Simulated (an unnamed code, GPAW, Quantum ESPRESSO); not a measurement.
# Tl8Br7Cl (Cl on 12 % of the Br sites, one arrangement): spectral function in the small cell's zone, part 5 of 6

Aim: the bands of Tl8Br7Cl (Cl on 12 % of the Br sites, one arrangement) unfolded onto the small cell's zone, to see what the second element does to them. Spin–orbit coupling is left out of the bands unless a step names it.

unnamed code, Quantum ESPRESSO 7.5 and GPAW 26.7.0; DFT, PBE, plane-wave PAW, default files, scalar-relativistic (the session's first sound run).

So far, gap on the k-mesh (eV): step 2 (unfolding onto the small cell, PBE) 2.21; step 3 (the same cell in Quantum ESPRESSO) 2.22.

The structure was built from a prototype and need not be the compound's stable phase.

**5. Quantum ESPRESSO: bands**

Level of this step: DFT, PBE, plane waves, ultrasoft GBRV pseudopotentials, scalar-relativistic (Quantum ESPRESSO).

The bands are solved at chosen points on the fixed potential, and their plane-wave coefficients give each state's weight in the small cell's zone.

Input file bands.in:

```
&control
  calculation = 'bands'
  prefix = 'pes'
  outdir = './tmp'
  pseudo_dir = './pp'
  verbosity = 'high'
/
&system
  ibrav = 0
  nat = 16
  ntyp = 3
  ecutwfc = 40.0
  ecutrho = 200.0
  occupations = 'smearing'
  nbnd = 107
  smearing = 'fd'
  degauss = 0.00147
/
&electrons
  conv_thr = 9.6e-08
  mixing_beta = 0.5
  electron_maxstep = 120
  diago_full_acc = .true.
/
ATOMIC_SPECIES
Tl 204.3800 tl_pbe_v1.2.uspp.F.UPF
Br 79.9040 br_pbe_v1.4.uspp.F.UPF
Cl 35.4500 cl_pbe_v1.4.uspp.F.UPF
CELL_PARAMETERS angstrom
 -2.200495479 -6.208364067 0.000000000
 8.801981917 0.000000000 0.000000000
 4.400990958 0.000000000 9.879844108
ATOMIC_POSITIONS crystal
Tl 0.226435562 0.248312798 0.129246712
Tl 0.226760654 0.735266095 0.129900256
Tl 0.226760654 0.490166350 0.620099745
Tl 0.226435562 1.002559509 0.620753288
Tl 0.776048013 0.007002042 0.375000000
Tl 0.760452542 0.502480402 0.375000000
Tl 0.774829779 0.256019575 0.875476275
Tl 0.774829779 0.756495851 0.874523725
Br 0.270256718 0.879713288 0.375000000
Cl 0.276674457 0.381635479 0.375000000
Br 0.267893637 0.126915747 0.879999713
Br 0.267893637 0.631915459 0.870000287
Br 0.730394523 0.370291250 0.125469516
Br 0.731969980 0.869916390 0.125632608
Br 0.731969980 0.620548997 0.624367392
Br 0.730394523 0.120760766 0.624530484
K_POINTS crystal
30
 0.00000000 0.00000000 0.00000000 1
 -0.08333333 0.00000000 0.00000000 1
 -0.16666667 0.00000000 0.00000000 1
 -0.25000000 0.00000000 0.00000000 1
 -0.33333333 0.00000000 0.00000000 1
 -0.41666667 0.00000000 0.00000000 1
 ! [... 22 more points ...]
 -0.07035175 0.28140700 0.14070350 1
 -0.28140700 0.12562800 -0.43718600 1
```

On the command line:

```
OMP_NUM_THREADS=1 mpirun -n 8 pw.x -nk 8 -in bands.in > bands.out
```

The log of the run:

```text
[banner, memory and clock lines left out]
Program PWSCF v.7.5 starts

          URL

     Atomic positions and unit cell read from directory:
     ./tmp/pes.save/

     G-vector sticks info

     bravais-lattice index     =            0
     lattice parameter (alat)  =      12.4473  a.u.
     unit-cell volume          =    3643.3789 (a.u.)^3
     number of atoms/cell      =           16
     number of atomic types    =            3
     number of electrons       =       160.00
     number of Kohn-Sham states=          107
     kinetic-energy cutoff     =      40.0000  Ry
     charge density cutoff     =     200.0000  Ry
     Exchange-correlation=  SLA  PW   PBX  PBC
                           (   1   4   3   4   0   0   0)

     celldm(1)=  12.447252  celldm(2)=   0.000000  celldm(3)=   0.000000
     celldm(4)=   0.000000  celldm(5)=   0.000000  celldm(6)=   0.000000

     crystal axes: (cart. coord. in units of alat)
               a(1) = (  -0.334076  -0.942546   0.000000 )
               a(2) = (   1.336306   0.000000   0.000000 )
               a(3) = (   0.668153   0.000000   1.499945 )

     reciprocal axes: (cart. coord. in units 2 pi/alat)
               b(1) = (  0.000000 -1.060956  0.000000 )
               b(2) = (  0.748332 -0.265239 -0.333345 )
               b(3) = ( -0.000000  0.000000  0.666691 )

     PseudoPot. # 1 for Tl read from file:
     ./pp/tl_pbe_v1.2.uspp.F.UPF
     Pseudo is Ultrasoft + core correction, Zval = 13.0
     Generated by new atomic code, or converted to UPF format
     Using radial grid of  899 points,  6 beta functions with:
                l(1) =   0
                l(2) =   0
                l(3) =   1
                l(4) =   1
                l(5) =   2
                l(6) =   2
     Q(r) pseudized with  6 coefficients,  rinner =    1.100   1.100   1.100
                                                       1.100   1.100

     PseudoPot. # 2 for Br read from file:
     ./pp/br_pbe_v1.4.uspp.F.UPF
     Pseudo is Ultrasoft + core correction, Zval =  7.0
     Generated by new atomic code, or converted to UPF format
     Using radial grid of  879 points,  6 beta functions with:
                l(1) =   0
                l(2) =   0
                l(3) =   1
                l(4) =   1
                l(5) =   2
                l(6) =   2
     Q(r) pseudized with  8 coefficients,  rinner =    1.100   1.100   1.100
                                                       1.100   1.100

     PseudoPot. # 3 for Cl read from file:
     ./pp/cl_pbe_v1.4.uspp.F.UPF
     Pseudo is Ultrasoft + core correction, Zval =  7.0
     Generated by new atomic code, or converted to UPF format
     Using radial grid of  909 points,  6 beta functions with:
                l(1) =   0
                l(2) =   0
                l(3) =   1
                l(4) =   1
                l(5) =   2
                l(6) =   2
     Q(r) pseudized with  8 coefficients,  rinner =    1.300   1.300   1.300
                                                       1.300   1.300

     atomic species   valence    mass     pseudopotential
     Tl               13.00   204.38000     Tl( 1.00)
     Br                7.00    79.90400     Br( 1.00)
     Cl                7.00    35.45000     Cl( 1.00)

     No symmetry found

                                    s                        frac. trans.

      isym =  1     identity

 cryst.   s( 1) = (     1          0          0      )
                  (     0          1          0      )
                  (     0          0          1      )

 cart.    s( 1) = (  1.0000000  0.0000000  0.0000000 )
                  (  0.0000000  1.0000000  0.0000000 )
                  (  0.0000000  0.0000000  1.0000000 )

   Cartesian axes

     site n.     atom                  positions (alat units)
         1        Tl     tau(   1) = (   0.3425316  -0.2134259   0.1938630  )
         2        Tl     tau(   2) = (   0.9935782  -0.2137323   0.1948433  )
         3        Tl     tau(   3) = (   0.9935782  -0.2137323   0.9301158  )
         4        Tl     tau(   4) = (   1.6788374  -0.2134259   0.9310961  )
         5        Tl     tau(   5) = (   0.0006548  -0.7314609   0.5624795  )
         6        Tl     tau(   6) = (   0.6679755  -0.7167615   0.5624795  )
         7        Tl     tau(   7) = (   0.6682201  -0.7303127   1.3131666  )
         8        Tl     tau(   8) = (   1.3363729  -0.7303127   1.3117379  )
         9        Br     tau(   9) = (   1.3358369  -0.2547294   0.5624795  )
        10        Cl     tau(  10) = (   0.6681086  -0.2607784   0.5624795  )
        11        Br     tau(  11) = (   0.6680756  -0.2525021   1.3199516  )
        12        Br     tau(  12) = (   1.3362285  -0.2525021   1.3049530  )
        13        Br     tau(  13) = (   0.3346475  -0.6884304   0.1881974  )
        14        Br     tau(  14) = (   1.0018822  -0.6899154   0.1884421  )
        15        Br     tau(  15) = (   1.0018821  -0.6899154   0.9365170  )
        16        Br     tau(  16) = (   0.3346475  -0.6884304   0.9367617  )

   Crystallographic axes

     site n.     atom                  positions (cryst. coord.)
         1        Tl     tau(   1) = (  0.2264356  0.2483128  0.1292467  )
         2        Tl     tau(   2) = (  0.2267607  0.7352661  0.1299003  )
         3        Tl     tau(   3) = (  0.2267607  0.4901663  0.6200997  )
         4        Tl     tau(   4) = (  0.2264356  1.0025595  0.6207533  )
         5        Tl     tau(   5) = (  0.7760480  0.0070020  0.3750000  )
         6        Tl     tau(   6) = (  0.7604525  0.5024804  0.3750000  )
         7        Tl     tau(   7) = (  0.7748298  0.2560196  0.8754763  )
         8        Tl     tau(   8) = (  0.7748298  0.7564959  0.8745237  )
         9        Br     tau(   9) = (  0.2702567  0.8797133  0.3750000  )
        10        Cl     tau(  10) = (  0.2766745  0.3816355  0.3750000  )
        11        Br     tau(  11) = (  0.2678936  0.1269157  0.8799997  )
        12        Br     tau(  12) = (  0.2678936  0.6319155  0.8700003  )
        13        Br     tau(  13) = (  0.7303945  0.3702912  0.1254695  )
        14        Br     tau(  14) = (  0.7319700  0.8699164  0.1256326  )
        15        Br     tau(  15) = (  0.7319700  0.6205490  0.6243674  )
        16        Br     tau(  16) = (  0.7303945  0.1207608  0.6245305  )

     number of k points=    30  Fermi-Dirac smearing, width (Ry)=  0.0015
                       cart. coord. in units 2pi/alat
        k(    1) = (   0.0000000   0.0000000   0.0000000), wk =   0.0666667
        k(    2) = (   0.0000000   0.0884130   0.0000000), wk =   0.0666667
        k(    3) = (   0.0000000   0.1768260   0.0000000), wk =   0.0666667
[...]
k(   11) = (  -0.3121182  -0.2652390   0.3333455), wk =   0.0666667
        k(   12) = (  -0.2030648  -0.2652391   0.3333455), wk =   0.0666667
        k(   13) = (  -0.0940114  -0.2652390   0.3333455), wk =   0.0666667
        k(   14) = (  -0.0112815   0.2652391   0.3333455), wk =   0.0666667
        k(   15) = (  -0.1165744   0.2652390   0.3333455), wk =   0.0666667
        k(   16) = (  -0.2218673   0.2652391   0.3333455), wk =   0.0666667
[...]
cryst. coord.
[...]
k(   23) = (   0.0000000   0.0000000   0.3750000), wk =   0.0666667
        k(   24) = (   0.0000000   0.0000000   0.5000000), wk =   0.0666667
        k(   25) = (   0.0000000   0.0000000  -0.3750000), wk =   0.0666667
        k(   26) = (   0.0000000   0.0000000  -0.2500000), wk =   0.0666667
        k(   27) = (   0.0000000   0.0000000  -0.1250000), wk =   0.0666667
        k(   28) = (  -0.0351759   0.1407035   0.0703518), wk =   0.0666667
        k(   29) = (  -0.0703518   0.2814070   0.1407035), wk =   0.0666667
        k(   30) = (  -0.2814070   0.1256280  -0.4371860), wk =   0.0666667

     Dense  grid:   173927 G-vectors     FFT dimensions: (  60,  75,  96)

     Smooth grid:   124449 G-vectors     FFT dimensions: (  54,  72,  90)

     Check: negative core charge=   -0.000006

     The potential is recalculated from file :
     ./tmp/pes.save/charge-density

     negative rho (up, down):  4.105E-01 0.000E+00
     Starting wfcs are  104 randomized atomic wfcs +    3 random wfcs

     Band Structure Calculation
     Davidson diagonalization with overlap

     Computing kpt #:     1  of     4 on this pool

     Computing kpt #:     2  of     4 on this pool

     Computing kpt #:     3  of     4 on this pool

     Computing kpt #:     4  of     4 on this pool

     ethr =  6.00E-11,  avg # of iterations = 78.2

     End of band structure calculation

          k = 0.0000 0.0000 0.0000 ( 15603 PWs)   bands (ev):

    -9.2944  -9.1614  -9.1191  -9.0911  -9.0721  -9.0413  -9.0034  -8.9738
    -5.5577  -5.5323  -5.5221  -5.5172  -5.5090  -5.5046  -5.4856  -5.4829
    -5.4819  -5.4713  -5.4663  -5.4600  -5.4596  -5.4562  -5.4546  -5.4441
    -5.4360  -5.4354  -5.4330  -5.4268  -5.4253  -5.4164  -5.4153  -5.4142
    -5.4112  -5.4093  -5.4017  -5.4015  -5.3975  -5.3933  -5.3872  -5.3841
    -5.3823  -5.3823  -5.3714  -5.3653  -5.3562  -5.3546  -5.3481  -5.3308
    -0.5698  -0.5304  -0.4798  -0.4319   0.0028   0.3970   0.4560   0.8172
     1.5635   2.0350   2.1226   2.1257   2.2994   2.3328   2.3458   2.3634
     2.6956   2.7763   2.7816   2.8137   2.8901   2.9344   2.9642   3.1490
     3.1744   3.2604   3.2683   3.4125   3.6627   3.7120   4.1837   4.3131
     7.7055   7.7236   8.0088   8.0764   8.1418   8.1543   8.5352   8.5780
     8.8929   9.0129   9.0964   9.2205   9.2792   9.8091   9.8644   9.9610
    10.1964  10.2766  10.3478  10.5516  10.6925  10.8225  10.9242  11.3905
    11.8061  12.4150  12.4328

          k = 0.0000 0.0884 0.0000 ( 15605 PWs)   bands (ev):

    -9.2902  -9.1612  -9.1182  -9.0910  -9.0719  -9.0409  -9.0056  -8.9738
    -5.5567  -5.5320  -5.5214  -5.5171  -5.5085  -5.5047  -5.4867  -5.4836
    -5.4830  -5.4714  -5.4673  -5.4631  -5.4583  -5.4538  -5.4535  -5.4439
[...]
11.6538  12.3701  12.5068

          k = 0.0000 0.1768 0.0000 ( 15615 PWs)   bands (ev):

[...]
11.4509  12.1712  12.2110

          k = 0.0000 0.2652 0.0000 ( 15574 PWs)   bands (ev):

[...]
11.3180  12.0690  12.0778

          k = 0.0000 0.3537 0.0000 ( 15550 PWs)   bands (ev):

[...]
11.3331  12.1757  12.2102

          k = 0.0000 0.4421 0.0000 ( 15544 PWs)   bands (ev):

[...]
11.3528  12.4541  12.5369

          k = 0.0000 0.5305 0.0000 ( 15540 PWs)   bands (ev):

[...]
11.3614  12.6390  12.7612

          k = 0.1091-0.5305-0.0000 ( 15528 PWs)   bands (ev):

[...]
11.3344  12.6617  12.7813

          k = 0.2181-0.5305 0.0000 ( 15562 PWs)   bands (ev):

[...]
11.7178  12.7304  12.8363

          k = 0.3272-0.5305 0.0000 ( 15528 PWs)   bands (ev):

[...]
12.0996  12.4454  12.4775

          k =-0.3121-0.2652 0.3333 ( 15558 PWs)   bands (ev):

[...]
12.1175  12.1294  12.4636

          k =-0.2031-0.2652 0.3333 ( 15554 PWs)   bands (ev):

[...]
12.0167  12.0292  12.6496

          k =-0.0940-0.2652 0.3333 ( 15568 PWs)   bands (ev):

[...]
12.1074  12.1412  12.2375

          k =-0.0113 0.2652 0.3333 ( 15552 PWs)   bands (ev):

[...]
12.0824  12.1095  12.2561

          k =-0.1166 0.2652 0.3333 ( 15552 PWs)   bands (ev):

[...]
12.3072  12.3354  12.4886

          k =-0.2219 0.2652 0.3333 ( 15567 PWs)   bands (ev):

[...]
12.7055  12.7272  12.8396

          k =-0.3272 0.2652 0.3333 ( 15595 PWs)   bands (ev):

[...]
k = 0.3159 0.0000 0.0000 ( 15557 PWs)   bands (ev):

[...]
k = 0.2106 0.0000 0.0000 ( 15603 PWs)   bands (ev):

[...]
k = 0.1053-0.0000 0.0000 ( 15615 PWs)   bands (ev):

[...]
k = 0.0000 0.0000 0.0833 ( 15605 PWs)   bands (ev):

[...]
k = 0.0000 0.0000 0.1667 ( 15560 PWs)   bands (ev):

[...]
k = 0.0000 0.0000 0.2500 ( 15546 PWs)   bands (ev):

[...]
11.5383  12.4268  12.8583

          k = 0.0000 0.0000 0.3333 ( 15534 PWs)   bands (ev):

[...]
11.9296  11.9873  12.9819

          k = 0.0000-0.0000-0.2500 ( 15546 PWs)   bands (ev):

[...]
11.5383  12.4268  12.8583

          k = 0.0000-0.0000-0.1667 ( 15560 PWs)   bands (ev):

[...]
11.3308  12.6909  12.8209

          k = 0.0000-0.0000-0.0833 ( 15605 PWs)   bands (ev):

[...]
11.6215  12.5326  12.6502

          k = 0.1053 0.0000 0.0000 ( 15615 PWs)   bands (ev):

[...]
11.9974  12.4349  12.5116

          k = 0.2106 0.0000 0.0000 ( 15603 PWs)   bands (ev):

[...]
12.3438  12.4629  12.7208

          k = 0.0940 0.2652-0.3333 ( 15568 PWs)   bands (ev):

[...]
-5.3743  -5.3740  -5.3683  -5.3635  -5.3633  -5.3451  -5.3444  -5.3351
    -0.9123  -0.5532  -0.5380  -0.0875  -0.0875   0.2037   0.2110   0.2210
     1.5975   1.6185   2.3152   2.3403   2.4798   2.5390   2.5521   2.7110
     2.8105   2.9252   2.9582   3.0508   3.0890   3.1285   3.2281   3.2388
     3.3171   3.3223   3.6282   3.6301   3.7579   3.7818   4.0067   4.1144
     6.9515   7.5241   7.7284   7.7320   7.8088   8.3298   8.3448   8.3615
     8.4353   8.4787   9.4879   9.5317   9.5660   9.7418   9.8572   9.9320
     9.9442  10.1750  10.2358  10.6328  10.6720  10.7859  11.1447  11.1736
    12.1074  12.1412  12.2375

     XML data file, pseudopotentials, collected wavefunctions

```

Hardware: 8 MPI ranks of Arm Neoverse V1, shared host.

A(k,E), total over k along the path and E. Zero: valence-band maximum.

Ten even steps from '_' (0.02 eV⁻¹) to '@' (3.80 eV⁻¹), each cell a mean:
```
****--::::------..____..==**++++++--------==++::::::::==++--
====++==--**--::--::--========--**%%##****++****++++++++##@@
----..::====++....::----==::--======--======**++::..____....
____::..____==**------==....____::::--..--++..::++++--______
______::::----++**++==::..________..--++==__________--==____
______________..----::::______________________________::++==
__________________....__________________________________..::
____________________________________________________________
____________________________________________________________
__________..::--====::..__________..==++==..__________..++**
----==++****++++====****++------++**==--==++::..::--++**====
@@%%%%##++**##@@%%%%####%%@@@@@@@@%%**++********++++##**%%@@
==**####%%##++==--==============--::==****##@@##**++--++::..
==--....____________..::--====------....__..::******++..____
--..____________________..::--..______________......________
::::----------::::::----::::::----..________--++++++..______
::::--::::............::--::::::--++++++++++--......==++::..
______......::::::::::..____________......____________..==++
____________________________________________________________
____________________________________________________________
____________________________________________________________
____________________________________________________________
```
Columns: k along the path (Å⁻¹) from 0 to 4.00 (not evenly spaced); rows upwards: E (eV) from -8.27 to 6.14.

Peaks of A(k,E) at the labelled points: for each region the eleven nearest the zero at most, each over 6 % of that point's highest, and the highest may be left out; weight and spread sum the levels within three half widths or 0.3 eV, so near peaks share levels. Peaks of the spectral function, the first 40 of 62 rows:

| point | weight on | E (eV) | A (1/eV) | weight near the peak | rms spread of levels (eV) |
| --- | --- | --- | --- | --- | --- |
| Γ | total | -4.41 | 2.233 | 0.997 | 0.023 |
| Γ | total | -3.59 | 2.327 | 0.996 | 0.02 |
| Γ | total | -2.85 | 2.49 | 0.992 | 0 |
| Γ | total | -2.37 | 2.474 | 1.03 | 0.066 |
| Γ | total | -1.49 | 5.575 | 2.977 | 0.108 |
| Γ | total | -1.03 | 2.821 | 2.132 | 0.218 |
| Γ | total | 4.69 | 2.208 | 0.96 | 0.02 |
| Γ | total | 5.39 | 2.641 | 1.824 | 0.192 |
| Γ | total | 5.79 | 2.836 | 3.001 | 0.303 |
| Γ | total | 6.13 | 2.955 | 2.995 | 0.292 |
| Y | total | -4.99 | 2.048 | 1.005 | 0.043 |
| Y | total | -3.99 | 2.208 | 0.999 | 0.01 |
| Y | total | -1.89 | 5.643 | 3.004 | 0.093 |
| Y | total | -1.11 | 2.694 | 2.997 | 0.222 |
| Y | total | -0.77 | 3.775 | 2.601 | 0.17 |
| Y | total | 3.23 | 2.129 | 1 | 0.067 |
| Y | total | 4.87 | 3.579 | 1.981 | 0.075 |
| C_0 | total | -5.33 | 2.165 | 1 | 0.033 |
| C_0 | total | -4.21 | 2.154 | 0.991 | 0.028 |
| C_0 | total | -1.91 | 2.548 | 1.944 | 0.221 |
| C_0 | total | -1.39 | 4.532 | 2.92 | 0.13 |
| C_0 | total | -0.35 | 3.881 | 2.016 | 0.084 |
| C_0 | total | 2.53 | 2.371 | 0.996 | 0 |
| C_0 | total | 3.13 | 2.896 | 1.988 | 0.133 |
| C_0 | total | 3.35 | 2.813 | 1.988 | 0.133 |
| C_0 | total | 3.93 | 2.402 | 1.01 | 0.019 |
| C_0 | total | 5.09 | 2.107 | 1.01 | 0.063 |
| SIGMA_0 | total | -5.33 | 2.165 | 1 | 0.033 |
| SIGMA_0 | total | -4.21 | 2.154 | 0.991 | 0.028 |
| SIGMA_0 | total | -1.91 | 2.548 | 1.944 | 0.221 |
| SIGMA_0 | total | -1.39 | 4.532 | 2.92 | 0.13 |
| SIGMA_0 | total | -0.35 | 3.881 | 2.016 | 0.084 |
| SIGMA_0 | total | 2.53 | 2.371 | 0.996 | 0 |
| SIGMA_0 | total | 3.13 | 2.896 | 1.988 | 0.133 |
| SIGMA_0 | total | 3.35 | 2.813 | 1.988 | 0.133 |
| SIGMA_0 | total | 3.93 | 2.402 | 1.01 | 0.019 |
| SIGMA_0 | total | 5.09 | 2.107 | 1.01 | 0.063 |
| Z | total | -4.87 | 4.143 | 1.994 | 0.026 |
| Z | total | -2.07 | 4.301 | 2.062 | 0.09 |
| Z | total | -1.15 | 4.147 | 1.946 | 0.086 |

Edge weights, by row:

| state (among the solved points) | E (eV) | k1 | k2 | k3 | weight |
| --- | --- | --- | --- | --- | --- |
| valence top | -0.017 | 0.5 | 0.5 | 0.5 | 0.993 |
| conduction bottom | 2.251 | 0.2111 | 0.2111 | 0 | 0.996 |

Levels are drawn here with a half width of 0.15 eV, so heights of A(k,E) don't compare between steps with other widths.

(Part 5 of 6 ends here.)

[Logs are printed without paths, hosts, clocks, repeated set-up lines and the standing remarks that a program may print on its own settings, such as how far it seeks lower states.]

[Hosts, paths, dates, database ids (printed as entryN), source tags and the programs' standing remarks are cut or masked in the printed files.]

[Maps of the electrostatic potential energy from the unnamed code leave out the sawtooth potential of an applied field or a dipole correction, so their vacuum need not be flat; work functions include it.]
